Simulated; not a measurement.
# Simulated STM of 2H-VSSe, 2 layers, AA, part 4 of 5

What would an STM show on 2H-VSSe, 2 layers, AA at several biases?

Plane-wave DFT, LDA, built-in PAW (the session's first sound run).

So far, work function, upper face (eV): step 3 (band densities for the images) 5.96.

## (5) Another functional: hamiltonian.xc = "pbe"

This step: plane-wave DFT, PBE, built-in PAW; Tersoff-Hamann images, but for the change named below.

The geometry is kept and the functional is PBE; other changes against the main runs: but for the change named below files.

input.yaml reads:

```yaml
crystal:
  lattice:
    - [3.1679913009, 0.0, 0.0]
    - [-1.5839956504, 2.7435609455, 0.0]
    - [0.0, 0.0, 26.4522789158]
  atoms:
    - { symbol: Se, position: [0.3333333333, 0.6666666667, 0.3213333727] }
    - { symbol: V, position: [0.0, 0.0, 0.3834903476], spin: 0.24 }
    - { symbol: S, position: [0.3333333333, 0.6666666667, 0.4357634579], spin: 0.01 }
    - { symbol: Se, position: [0.3333333333, 0.6666666667, 0.564225442] }
    - { symbol: V, position: [0.0, 0.0, 0.6259706149], spin: -0.27 }
    - { symbol: S, position: [0.3333333333, 0.6666666667, 0.6786666273], spin: -0.01 }
magnetization:
  spin_polarized: true
kpoints:
  mp_grid: { grid: [24, 24, 1] }
hamiltonian:
  xc: pbe
scf:
  occupations: { method: fermi_dirac, width: 0.05 }
  convergence: { dr2_threshold: 1.0e-09 }
  n_extra_bands: 13
efield:
  axis: 3
  dipole_correction: true
  ramp_position: 0.97
  ramp_width: 0.06
output:
  band_densities: [{ e_range: [-2.0, 0] }, { e_range: [0, 2.0] }]
  write_potential: true
  write_density: true
  volumetric_format: npy
```

Started as:

```sh
> dft run input.yaml --threads 4 --pin off --max-ram 6144MiB --backend cpu --events-out ev --progress --plain --runs-dir out
```

Numbers of over 12 decimals in the logs are rounded to 6 here.

Log:

```text
[...]
Crystal: 6 atoms, lattice volume = 229.912 Å³
Basis set: ecut = 420 eV, 4469 PW (Γ)
Bands: 48, of which v1, the nominal top of the filled ones, is band 35 counted from 1 (34 counted from 0)
Symmetry: 6 space group operations
k-points: 61 of 576 (time reversal used)
[...]
Starting moments: Σ|m| = 0.53 μB on 4 of 6 sites
[...]
SCF iter   1: F=—  HF=-18571.367365 eV  |F-HF|=—  |Δ(HF+E_count)|=         —  Δρ=1.91e-2 (↑1.88e-2 ↓1.91e-2)  dr2=4.39e0  dr2_m=3.79e-2  M=-0.011 μB ∫|m|=0.217 μB  β_m=0.42  ethr=3.10e-3  p=0.000 e·Å  D=6.79e-9 V/Å  ΔV_dip=-0.00 eV  dr2_dipole=1.41e-1  V_vac-E_F(+/−)=6.58/6.58 eV  ⟨swp⟩=10.9  Hψ=30225  notcnv=0  defer=47
[...]
SCF iter  17: F=-18571.666425 eV  HF=-18571.666425 eV  |F-HF|=1.24e-10  |Δ(HF+E_count)|=  4.37e-11  Δρ=1.06e-7 (↑9.66e-8 ↓1.06e-7)  dr2=9.59e-11  dr2_m=1.99e-12  M=-0.108 μB ∫|m|=1.715 μB  ethr=1.00e-12  p=-0.016 e·Å  D=-1.22e-2 V/Å  ΔV_dip=0.32 eV  dr2_dipole=3.14e-12  V_vac-E_F(+/−)=5.71/5.38 eV  ⟨swp⟩=12.0  Hψ=24495  notcnv=0
SCF 1 converged in 17 iterations: F = -18571.666425 eV  dr2 = 9.59e-11
[...]
SCF converged after 17 iterations
Magnetization: -0.1083 μB (34.9458 up, 35.0542 down)
Absolute magnetization: 1.7111 μB (∫|ρ↑−ρ↓|, with the PAW one-centre terms)
[...]
Per-site moments (μB) at R_I (Å): [(-0.022396, 1.014512), (0.535950, 0.945819), (0.00760743, 0.945819), (0.026679, 1.011514), (-0.617383, 0.948609), (-0.00939176, 0.948609)]
Free energy (F): -18571.666425 eV
[...]
Internal energy: -18571.639792 eV  (E = F + TS)
E sigma→0 (E₀):  -18571.653108 eV
Entropy (-TS):   -0.026633 eV (-4.439 meV/atom)
Fermi energy:    1.872897 eV
Dipole field:    D = -0.012237 V/Å  (p = -0.015548 e·Å, saw-weighted, corrected)
Work function:   Φ+ = 5.7073 eV   Φ− = 5.3836 eV
[...]
--- Band table (eV; the first three rows and the last of 122) ---
  k-point 0 ↑: bands = [... 31 lower, 1.0850, 1.3512, 1.3512, 2.1966, 2.8211, 4.6502, 4.6502, 4.8511, ... 9 higher]
  k-point 1 ↑: bands = [... 31 lower, 1.0677, 1.3137, 1.3207, 2.1936, 2.8066, 4.5858, 4.6637, 4.7836, ... 9 higher]
  k-point 2 ↑: bands = [... 31 lower, 1.0074, 1.2146, 1.2383, 2.1723, 2.7586, 4.4113, 4.5279, 4.6486, ... 9 higher]
  k-point 60 ↓: bands = [... 31 lower, -1.3543, 0.0886, 0.6197, 1.8666, 2.4922, 2.7988, 3.5640, 4.1497, ... 9 higher]
--- Band densities, each state counted as filled ---
  window                                       electrons  max residual (eV)  cut levels
  e_range: [-2, 0]                   4.654514 + 4.720486             3.4e-6           0
  e_range: [0, 2]                    2.923611 + 2.987847             4.8e-4           0
```

The job ended after 59 s (4 threads of Intel Xeon Platinum 8259CL at 2.50GHz (Skylake/Cascade Lake), shared host; peak memory 1.7 GiB).

Numbers from this step:

```yaml
energy_at_zero_smearing: -18571.6531 eV
total_moment: -0.1083 μB
site_moments: -0.02240, 0.5359, 0.007607, 0.02668, -0.6174, -0.009392 μB
work_function_upper_face: 5.707 eV
work_function_lower_face: 5.384 eV
dipole_along_the_normal: -0.01555 e·Å
decay_constant_at_minus_2_v: 1.431 Å⁻¹
decay_constant_at_plus_2_v: 1.187 Å⁻¹
step_between_the_vacuum_levels: 0.3237 eV
```

Tip height over the top atom over a1 and a2. Constant current at the density 1.236e-04 e/Å^3, sample bias -2 V.

Ten even steps from '0' (2.72 Å) to '9' (3.19 Å):
```
001234566777777665432100
012345677888887765432100
123456778888887765432111
234567888999888765432212
345678899999988765432222
456788999999988765433233
567789999999987765433334
567889999999887655433345
678899999999887654433445
678899999998876554333455
778899999988776544334456
778889998887765443334456
778888888877654433334456
677788877766544333334456
667777776655443333334455
566666665554433333334455
555555555444333333334445
444444444433333333333444
333333333333333333333333
222222333334444444333332
111122233444444444433222
000112334455555554433211
000122345556666555432210
000123455667776655432100
```
Columns: a1 from 0 to 0.958; rows upwards: a2 from 0 to 0.958.

Tip height over the top atom over a1 and a2. Constant current at the density 1.156e-04 e/Å^3, sample bias -2 V, tip polarisation 0.4 along the up spin.

Ten even steps from '_' (2.72 Å) to '@' (3.19 Å):
```
____..::--==++****############****++==--::..____
__..::--==++**####%%%%%%%%%%####**++==--::..____
..::--==++**####%%%%%%%%%%%%####**++==--::......
::--==++**##%%%%%%@@@@@@%%%%%%##**++==--::......
--==++**##%%%%@@@@@@@@@@@@%%%%##**++==--::::::::
==++**##%%%%@@@@@@@@@@@@@@%%%%##**++==--::::::--
++**####%%@@@@@@@@@@@@@@@@%%####**++==--------==
++**##%%%%@@@@@@@@@@@@@@%%%%##**++++==------==++
**##%%%%@@@@@@@@@@@@@@@@%%%%##**++====----====++
**##%%%%@@@@@@@@@@@@@@%%%%##**++++==------==++++
**##%%%%@@@@@@@@@@@@%%%%##****++====----====++**
####%%%%%%@@@@@@%%%%%%####**++====------====++**
**##%%%%%%%%%%%%%%%%##****++====--------====++**
**######%%%%%%######****++====----------====++**
****############****++++====------------====++++
++**************++++++====--------------====++++
++++++++++++++++++======----------------======++
====================----------------------======
------------------------------------------------
::::::::::::::--------==============--------::::
..........::::----====================----::::..
______....::::--====++++++++++++++====--::::....
______....::--==++++++********++++++==--::....__
______..::--==++++******##******++++==--::..____
```
Columns: a1 from 0 to 0.958; rows upwards: a2 from 0 to 0.958.

Tip height over the top atom over a1 and a2. Constant current at the density 1.159e-04 e/Å^3, sample bias +2 V.

Ten even steps from '_' (2.89 Å) to '@' (3.11 Å):
```
____....::--==++******####******++==--::....____
__....::--==++****##########****++==--::....____
....::--==++**####%%%%%%%%####**++==--::....____
..::--==++**##%%%%%%%%%%%%%%##**++==--::........
::--==++**##%%%%@@@@@@@@%%%%##**++==--::::....::
--==++**##%%%%@@@@@@@@@@%%%%##**++==--::::::::::
==++**##%%%%@@@@@@@@@@@@%%%%##**++==--::::::::--
++****##%%@@@@@@@@@@@@@@%%##****++==----::----==
++**##%%%%@@@@@@@@@@@@%%%%##**++====--------====
****##%%%%@@@@@@@@@@%%%%##****++==----------==++
**####%%%%@@@@@@@@%%%%####**++====--------====++
**####%%%%%%%%%%%%%%####**++====----------====++
****####%%%%%%%%####****++++==------------==++++
******##########******++====--------------====++
++****************++++====----------------====++
++++++++++++++++++======------------------======
====================------------------------====
------------------------------------------------
::::::::::::::::----------------------------::::
..........::::::::----------------------::::::::
............::::------============------::::....
________....::::--========++========--::::....__
________..::::--====++++++++++++====--::::..____
______....::--==++++**********++++==--::....____
```
Columns: a1 from 0 to 0.958; rows upwards: a2 from 0 to 0.958.

Tip height over the top atom over a1 and a2. Constant current at the density 1.168e-04 e/Å^3, sample bias +2 V, tip polarisation 0.4 along the up spin.

Ten even steps from '_' (2.87 Å) to '@' (3.11 Å):
```
____....::--==++****########****++==--::....____
__....::--==++**##############**++==--::....____
....::--==++**####%%%%%%%%####**++==--::....____
::::--==++**##%%%%%%%%%%%%%%##**++==--::::......
::--==++**##%%%%@@@@@@@@%%%%##**++==--::::....::
--==++**##%%%%@@@@@@@@@@%%%%##**++==--::::::::::
==++**##%%%%@@@@@@@@@@@@%%%%##**++==----::::----
++**####%%@@@@@@@@@@@@@@%%####**++==----------==
++**##%%%%@@@@@@@@@@@@%%%%##**++====--------====
**####%%%%@@@@@@@@@@%%%%####**++==----------==++
**####%%%%@@@@@@@@%%%%####**++====--------====++
**####%%%%%%%%%%%%%%####**++++==----------==++++
**######%%%%%%%%######**++++====--------====++++
****##############****++++====----------====++++
++****************++++======------------======++
++++++++++++++++++======------------------======
====================------------------------====
------------------------------------------------
::::::::::::::--------------------------------::
::......::::::::----------======----------::::::
............::::------============------::::....
________....::----======++++++======----::....__
________..::::--====++++++++++++====--::::..____
______..::::--==++++**********++++==--::::..____
```
Columns: a1 from 0 to 0.958; rows upwards: a2 from 0 to 0.958.

Site moment by atom:

```tsv
atom	site moment (μB)
Se1	-0.022
V2	0.536
S3	0.008
Se4	0.027
V5	-0.617
S6	-0.009
```

The work function comes to 5.71 eV, -0.25 eV from the first level.

## (6) Varying the input

This step: plane-wave DFT, LDA, built-in PAW; Tersoff-Hamann images.

A run with a changed input: it repeats the earlier run that gave the images with kpoints.mp_grid.grid from [24, 24, 1] to [5, 5, 1]; its output block differs too.

Changes to input.yaml since step 5:

```diff
@@ -15,5 +15,5 @@
 kpoints:
-  mp_grid: { grid: [24, 24, 1] }
+  mp_grid: { grid: [5, 5, 1] }
 hamiltonian:
-  xc: pbe
+  xc: lda
 scf:
```

Log:

```text
[...]
Crystal: 6 atoms, lattice volume = 229.912 Å³
Basis set: ecut = 420 eV, 4469 PW (Γ)
Bands: 48, of which v1, the nominal top of the filled ones, is band 35 counted from 1 (34 counted from 0)
Symmetry: 6 space group operations
k-points: 5 of 25 (time reversal used)
[...]
Starting moments: Σ|m| = 0.53 μB on 4 of 6 sites
[...]
SCF iter   1: F=—  HF=-18231.694855 eV  |F-HF|=—  |Δ(HF+E_count)|=         —  Δρ=2.06e-2 (↑2.02e-2 ↓2.06e-2)  dr2=4.78e0  dr2_m=6.98e-2  M=0.000 μB ∫|m|=0.069 μB  β_m=0.30  ethr=3.10e-3  p=0.000 e·Å  D=6.79e-9 V/Å  ΔV_dip=-0.00 eV  dr2_dipole=1.72e-1  V_vac-E_F(+/−)=6.83/6.83 eV  ⟨swp⟩=10.1  Hψ=2373  notcnv=0  defer=3
[...]
spin=Collinear: Resta preconditioning applied to the charge; magnetization (m = ρ↑ − ρ↓) channel mixes plain (no charge-response kernel on spin).
SCF iter   2: F=—  HF=-18230.420783 eV  |F-HF|=—  |Δ(HF+E_count)|=    1.27e0  Δρ=1.12e-2 (↑1.12e-2 ↓9.65e-3)  dr2=6.32e0  dr2_m=1.94e-2  M=-0.264 μB ∫|m|=0.322 μB  β_m=0.35  ethr=3.10e-3  p=0.062 e·Å  D=4.91e-2 V/Å  ΔV_dip=-1.30 eV  dr2_dipole=2.59e0  V_vac-E_F(+/−)=6.06/7.36 eV  ⟨swp⟩=2.0  Hψ=759  notcnv=0  defer=40
[...]
SCF iter  15: F=-18231.417187 eV  HF=-18231.417187 eV  |F-HF|=1.09e-10  |Δ(HF+E_count)|=  1.02e-10  Δρ=9.28e-8 (↑7.34e-8 ↓9.28e-8)  dr2=1.06e-10  dr2_m=2.41e-13  M=-0.000 μB ∫|m|=0.000 μB  ethr=1.00e-12  p=-0.010 e·Å  D=-7.83e-3 V/Å  ΔV_dip=0.21 eV  dr2_dipole=6.53e-12  V_vac-E_F(+/−)=5.90/5.69 eV  ⟨swp⟩=1.0  Hψ=1000  notcnv=0
SCF 1 converged in 15 iterations: F = -18231.417187 eV  dr2 = 1.06e-10
[...]
WARN: the starting moments were not kept: the SCF closed with an absolute magnetisation of 1.8e-6 μB, where they sum to 0.53 μB in size (4 sites). That is at most 0.1 of that sum. Measured as dr2_m measures the in/out step, that magnetisation stands 1.1e-12 eV from none, at or under the dr2_threshold of 1.0e-9 eV: it is no larger than a step whose dr2_m would equal this threshold. The system may hold no moment; this  [...]
[...]
SCF converged after 15 iterations
Magnetization: -0.0000 μB (35.0000 up, 35.0000 down)
Absolute magnetization: 0.0000 μB (∫|ρ↑−ρ↓|, with the PAW one-centre terms)
[...]
Per-site moments (μB) at R_I (Å): [(1.289086733548672e-7, 1.014512), (-9.931767779129251e-7, 0.945819), (8.06770496187477e-8, 0.945819), (2.771072153138319e-8, 1.011514), (-1.8187382258719783e-7, 0.948609), (-7.065622649117308e-9, 0.948609)]
Free energy (F): -18231.417187 eV
[...]
Internal energy: -18231.380182 eV  (E = F + TS)
E sigma→0 (E₀):  -18231.398685 eV
Entropy (-TS):   -0.037005 eV (-6.168 meV/atom)
Fermi energy:    1.589481 eV
Dipole field:    D = -0.007836 V/Å  (p = -0.009957 e·Å, saw-weighted, corrected)
Work function:   Φ+ = 5.8968 eV   Φ− = 5.6895 eV
[...]
--- Band table (eV; the first three rows and the last of 10) ---
  k-point 0 ↑: bands = [... 31 lower, 0.9430, 0.9742, 0.9742, 1.9534, 2.3383, 4.4731, 4.4731, 4.5278, ... 9 higher]
  k-point 1 ↑: bands = [... 31 lower, 0.5699, 0.6245, 0.7395, 1.6753, 1.8191, 3.4025, 3.5643, 4.0428, ... 9 higher]
  k-point 2 ↑: bands = [... 31 lower, 0.4410, 0.7958, 0.8488, 1.1064, 1.2231, 3.3048, 3.3305, 3.4042, ... 9 higher]
  k-point 4 ↓: bands = [... 31 lower, -1.1205, -0.0852, 0.4589, 1.6912, 1.7496, 3.0959, 3.1114, 3.7975, ... 9 higher]
--- Band densities, each state counted as filled ---
  window                                       electrons  max residual (eV)  cut levels
  e_range: [-2, 0]                   4.360000 + 4.360000             1.6e-6           0
  e_range: [0, 2]                    3.920000 + 3.920000             3.7e-4           0
```

Wall time 12 s (4 threads); peak memory 0.72 GiB; 46 s of CPU time.

```tsv
quantity	this run	earlier run	difference
work function, upper face (eV)	5.897	5.957	-0.060
work function, lower face (eV)	5.689	5.739	-0.050
dipole along the normal (e·Å)	-0.009957	-0.01044	4.8e-4
total moment (μB)	-1.13e-6	-0.1322	0.13
decay constant at -2 V (Å⁻¹)	1.501	1.492	0.0097
corrugation at -2 V, setpoint from 3 Å (Å)	0.5150	0.4973	0.018
corrugation at -2 V, setpoint from 3 Å, polarised tip (Å)	0.5150	0.4939	0.021
decay constant at +2 V (Å⁻¹)	1.212	1.224	-0.012
corrugation at +2 V, setpoint from 3 Å (Å)	0.1807	0.1909	-0.010
```

What moves beyond 0.01 in its unit (for the dipole 0.5 % and 5e-5 e·Å, for corrugations under 0.1 Å a tenth of their size): dipole along the normal (+0.000481 e·Å), total moment (+0.132 μB), work function, upper face (-0.0599 eV), work function, lower face (-0.0499 eV) and corrugation at -2 V, setpoint from 3 Å, polarised tip (+0.021 Å), among others.

The change shows in the results, which are not taken further.

[end of part 4 of 5]

[Logs are printed without paths, hosts, clocks, repeated set-up lines and the standing remarks that a program may print on its own settings, such as how far it seeks lower states.]

[Hosts, paths, dates, database ids (printed as entryN), source tags and the programs' standing remarks are cut or masked in the printed files.]
